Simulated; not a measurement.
# CrGe2N4 monolayer: dipole of the cell against applied field, fitted and tested on a withheld row

System: CrGe2N4 monolayer, 4 N, 2 Ge and 1 Cr in the cell. Cell as run: a = 2.941, b = 2.941, c = 25.349 Å, angles 90.0, 90.0, 120.0°, 7 atoms. From the study “CrGe2N4 monolayer in a perpendicular field”.

Method: plane-wave DFT, PBE-D3(BJ), built-in PAW (set soft_1); response to a field along the normal, atoms held; PAW set soft_1. The program's warnings: xc potential rough in thin density. Semilocal functionals give gaps that are too small, and excitons are not included. The main runs have no spin polarisation; a magnetic state could lie lower and would change these results. The field series itself is without spin-orbit coupling. The outer anions sit over the metal atoms, one of several polytypes of such layers and not the lowest for every compound.

The table, with one value held back:

```tsv
applied field (V/Å)	dipole of the cell (e·Å)
-0.25	-0.0858
-0.03	-0.0103
0	0.0000
0.03	0.0103
0.15	?
0.25	0.0858
```

**Question.** Fit the rows given and predict the dipole of the cell at applied field = 0.15 V/Å.

**Law.** In a weak field the induced dipole is proportional to the field, so the points should lie on a straight line whose intercept is the permanent dipole. In symbols, p = c0 + c1 F, with dipole of the cell in e·Å.

**Fit.** Least squares on 5 rows: the means are 0 for F and 0 for the value; the sums about the means are Sxx = 0.1268 and Sxy = 0.043518. So c1 = Sxy/Sxx = 0.343202 and c0 = 0 − c1 × 0 = 0.

```tsv
applied field (V/Å)	computed	fit	computed − fit
-0.25	-0.0858	-0.08580	0.00000
-0.03	-0.0103	-0.01030	0.00000
0	0.0000	0.00000	0.00000
0.03	0.0103	0.01030	0.00000
0.25	0.0858	0.08580	0.00000
```

The slope, 0.343 e Å²/V, is the response of the cell; times 14.40 eV Å it is a polarisability volume α of 4.94 Å³. Over the cell's area of 7.492 Å², 4πα/A = 8.29 Å, which in a slab model is d (1 − 1/ε).

**Prediction.** At applied field = 0.15 V/Å the law predicts 0.05148 e·Å. The computed value is 0.0515 e·Å, within one unit of its last digit of the prediction. The row lies between fitted rows, so this is an interpolation. The miss is of the size of the rounding of the printed values.

Measured cost of this study's runs, whether or not they are used above (PBE-D3(BJ), CrGe2N4, 7 atoms, k-mesh 18×18×1, cutoff 420 eV), all on 4 threads of Arm Neoverse N1, shared host:

| run | runs | wall time |
| --- | --- | --- |
| SCF, bands and DOS | 2 | 56 to 57 s each |
| SCF and bands | 4 | 30 to 33 s each |

[Logs are printed without paths, hosts, clocks, repeated set-up lines and the standing remarks that a program may print on its own settings, such as how far it seeks lower states.]

[Hosts, paths, dates, database ids (printed as entryN), source tags and the programs' standing remarks are cut or masked in the printed files.]

[Maps of the electrostatic potential energy from the program leave out the sawtooth potential of an applied field or a dipole correction, so their vacuum need not be flat; planar profiles and work functions include it.]
